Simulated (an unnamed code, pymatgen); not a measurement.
# Powder pattern of KAl₃

```cif
data_sample
_cell_length_a 7.72333
_cell_length_b 7.72333
_cell_length_c 4.42705
_cell_angle_alpha 90.0000
_cell_angle_beta 90.0000
_cell_angle_gamma 120.0000
_space_group_name_H-M_alt 'P6_3/mmc'
_space_group_IT_number 194
loop_
_space_group_symop_operation_xyz
  'x,y,z'
  '-x,-y,-z'
  'x-y,x,z+1/2'
  '-x+y,-x,-z+1/2'
  '-y,x-y,z'
  'y,-x+y,-z'
  '-x,-y,z+1/2'
  'x,y,-z+1/2'
  '-x+y,-x,z'
  'x-y,x,-z'
  'y,-x+y,z+1/2'
  '-y,x-y,-z+1/2'
  '-y,-x,-z+1/2'
  'y,x,z+1/2'
  '-x,-x+y,-z'
  'x,x-y,z'
  '-x+y,y,-z+1/2'
  'x-y,-y,z+1/2'
  'y,x,-z'
  '-y,-x,z'
  'x,x-y,-z+1/2'
  '-x,-x+y,z+1/2'
  'x-y,-y,-z'
  '-x+y,y,z'
loop_
_atom_site_label
_atom_site_type_symbol
_atom_site_fract_x
_atom_site_fract_y
_atom_site_fract_z
_atom_site_occupancy
  K1 K 0.333333 0.666667 0.750000 1
  Al1 Al 0.12037 0.87963 0.250000 1
```

A made-up structure: cell and coordinates come from a r2SCAN relaxation of a made-up starting structure.

Predict the lines for Fe Kα (mean) X-rays, λ = 1.93735 Å, 5° to 100° (lines of intensity 0.5 or more), with isotropic B of 0.65 Å² (K) and 0.55 Å² (Al).

```
2θ (°)   d (Å)      I  hkl
16.654  6.6886   36.4  100
29.055  3.8617   21.9  110
30.424  3.6917   22.5  101
33.674  3.3443   26.0  200
42.570  2.6685  100.0  201
45.060  2.5281   27.5  210
51.904  2.2135   18.1  002
54.898  2.1014    2.8  102
58.217  1.9913   24.2  301
60.223  1.9308    7.5  220
60.585  1.9204    4.4  112
62.956  1.8551    2.5  310
63.308  1.8458    7.4  202
68.966  1.7109   27.4  311
70.803  1.6721    3.1  400
71.135  1.6654   13.0  212
76.522  1.5643    0.9  401
78.289  1.5345    4.0  320
83.161  1.4596    2.7  410
83.477  1.4551    5.5  222
83.845  1.4498    3.2  321
84.476  1.4410    0.8  103
85.891  1.4218    1.9  312
88.663  1.3862    1.2  411
91.695  1.3501   10.5  203
92.792  1.3377    2.2  500
93.106  1.3342    3.1  402
97.620  1.2872    8.6  330
98.306  1.2805    1.1  501
```

The strongest lines are 201 at 42.57°, 100 at 16.65° and 210 at 45.06°. Calculated with pymatgen: kinematic powder X-ray diffraction, neutral independent atoms without anomalous dispersion, Lorentz-polarisation factor of an unpolarised beam without monochromator.

Intensity goes as |F|² × multiplicity × Lorentz-polarisation factor, with F = Σ f exp(−B s²) × Σ exp 2πi(hx + ky + lz) over the elements, s = sin θ/λ (f in electrons):

| hkl | s (Å⁻¹) | K: f·T × phase sum | Al: f·T × phase sum | abs F | m | LP | I |
| --- | --- | --- | --- | --- | --- | --- | --- |
| 201 | 0.187 | 13.76 × (-1.73) | 9.19 × (-3.76) | 58.4 | 12 | 12.6 | 100.0 |
| 202 | 0.271 | 11.16 × (1.00) | 7.86 × (1.75) | 24.9 | 12 | 5.1 | 7.4 |
| 110 | 0.129 | 15.70 × (2.00) | 10.42 × (-0.57) | 25.5 | 6 | 29.0 | 21.9 |

For 201, |F| is 71 % of what all atoms in phase would give; for 202 it is 36 %.

Give the powder pattern for neutrons of λ = 2.52 Å, 2θ from 5° to 150° (lines of intensity 1 or more; no thermal factor).

| 2θ (°) | d (Å) | I | hkl |
| --- | --- | --- | --- |
| 21.717 | 6.6886 | 34.5 | 100 |
| 38.087 | 3.8617 | 7.5 | 110 |
| 39.913 | 3.6917 | 6.8 | 101 |
| 44.266 | 3.3443 | 18.9 | 200 |
| 56.352 | 2.6685 | 100.0 | 201 |
| 59.789 | 2.5281 | 29.8 | 210 |
| 69.393 | 2.2135 | 25.9 | 002 |
| 70.052 | 2.1953 | 4.2 | 211 |
| 73.681 | 2.1014 | 8.4 | 102 |
| 78.509 | 1.9913 | 51.1 | 301 |
| 81.471 | 1.9308 | 11.4 | 220 |
| 82.008 | 1.9204 | 4.7 | 112 |
| 85.565 | 1.8551 | 3.9 | 310 |
| 86.097 | 1.8458 | 14.6 | 202 |
| 94.857 | 1.7109 | 63.6 | 311 |
| 97.793 | 1.6721 | 8.0 | 400 |
| 98.329 | 1.6654 | 34.2 | 212 |
| 106.667 | 1.5708 | 1.0 | 302 |
| 107.313 | 1.5643 | 1.4 | 401 |
| 110.396 | 1.5345 | 19.2 | 320 |
| 119.371 | 1.4596 | 8.2 | 410 |
| 119.982 | 1.4551 | 19.7 | 222 |
| 120.698 | 1.4498 | 9.5 | 321 |
| 121.942 | 1.4410 | 2.0 | 103 |
| 124.799 | 1.4218 | 7.3 | 312 |
| 130.728 | 1.3862 | 7.5 | 411 |
| 137.901 | 1.3501 | 62.8 | 203 |
| 140.747 | 1.3377 | 14.4 | 500 |
| 141.594 | 1.3342 | 20.4 | 402 |

The strongest lines are 201 at 56.35°, 311 at 94.86° and 203 at 137.90°. Calculated with pymatgen: kinematic powder neutron diffraction, constant wavelength, bound coherent scattering lengths of natural elements, Lorentz factor 1/(sin² θ cos θ), nuclear scattering alone.

Intensity goes as |F|² × multiplicity × Lorentz factor, with F = Σ b exp(−B s²) × Σ exp 2πi(hx + ky + lz) over the elements, s = sin θ/λ (b in fm):

| hkl | s (Å⁻¹) | K: b·T × phase sum | Al: b·T × phase sum | abs F | m | L | I |
| --- | --- | --- | --- | --- | --- | --- | --- |
| 201 | 0.187 | 3.67 × (-1.73) | 3.45 × (-3.76) | 19.3 | 12 | 5.1 | 100.0 |
| 101 | 0.135 | 3.67 × (1.73) | 3.45 × (-0.75) | 3.8 | 12 | 9.1 | 6.8 |
| 112 | 0.260 | 3.67 × (-2.00) | 3.45 × (0.57) | 5.4 | 12 | 3.1 | 4.7 |

For 201, |F| is 69 % of what all atoms in phase would give; for 101 it is 13 %.

Scattering powers: K Z = 19, b = 3.67 fm and Al Z = 13, b = 3.449 fm.

Wall times of the underlying runs (KAl3), all on 4 threads of Arm Neoverse N1, shared host:

| program | run | level | atoms | k-mesh | cutoff | wall time |
| --- | --- | --- | --- | --- | --- | --- |
| pymatgen | X-ray powder pattern | – | – | – | – | 2 s |
| pymatgen | neutron powder pattern | – | – | – | – | 2.1 s |
| unnamed code | cell relaxation | r2SCAN | 8 | 5×5×5 | 500 eV | 61 s |

[Logs are printed without paths, hosts, clocks, repeated set-up lines and the standing remarks that a program may print on its own settings, such as how far it seeks lower states.]

[A formula made up here can match a known compound.]
